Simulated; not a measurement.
Records of electronic-structure calculations. Some values are withheld and marked by numbers in brackets.

```
! title: Mo wire along [110], 23 atoms a period: bands along the axis
! method: DFT PBE, plane waves, PAW; relaxation of a wire's period; PAW set soft_1 (and 1 further level or step)
! program: unnamed code
! settings of one run: cutoff 420 eV, 1×1×18 k-mesh, Fermi-Dirac occupations, smearing width 0.05 eV, PAW set soft 1
! cost: 2 runs, 15 min in all on 4 threads of Arm Neoverse V2, shared host (the runs of this entry)
! notes: Values taken over the cell’s volume include its vacuum.
! cell length, PBE: 4.304 Å
! ballistic conductance by band crossings, a lower bound, PBE: [1]
CELL_PARAMETERS angstrom
16.28000 0.00000 0.00000
0.00000 15.73800 0.00000
0.00000 0.00000 4.30417
ATOMIC_POSITIONS crystal
Mo 0.29971 0.49999 0.00000
Mo 0.39929 0.64343 0.00000
Mo 0.50000 0.49999 0.00000
Mo 0.50000 0.77935 0.00000
Mo 0.60071 0.64343 0.00000
Mo 0.70029 0.49999 0.00000
Mo 0.21665 0.49999 0.50000
Mo 0.30892 0.36950 0.50000
Mo 0.30892 0.63048 0.50000
Mo 0.41122 0.22805 0.50000
Mo 0.40039 0.49999 0.50000
Mo 0.41122 0.77194 0.50000
Mo 0.50000 0.35589 0.50000
Mo 0.50000 0.64410 0.50000
Mo 0.58878 0.22805 0.50000
Mo 0.59961 0.49999 0.50000
Mo 0.58878 0.77194 0.50000
Mo 0.69108 0.36950 0.50000
Mo 0.69108 0.63048 0.50000
Mo 0.78335 0.49999 0.50000
Mo 0.39929 0.35656 0.00000
Mo 0.50000 0.22064 0.00000
Mo 0.60071 0.35656 0.00000
```

Q: Give the missing entries.

[1] ballistic conductance by band crossings, a lower bound, PBE (Mo wire along [110], 23 atoms a period): 6 G₀. Under PBE the cell's length is 4.30 Å, and the bands cross the Fermi level 6 times between Γ and Z, which gives a perfect wire at least 6 G₀ (opposite crossings within one step of the path cancel in such a count).

[Logs are printed without paths, hosts, clocks, repeated set-up lines and the standing remarks that a program may print on its own settings, such as how far it seeks lower states.]

[Hosts, paths, dates, database ids (printed as entryN), source tags and the programs' standing remarks are cut or masked in the printed files.]
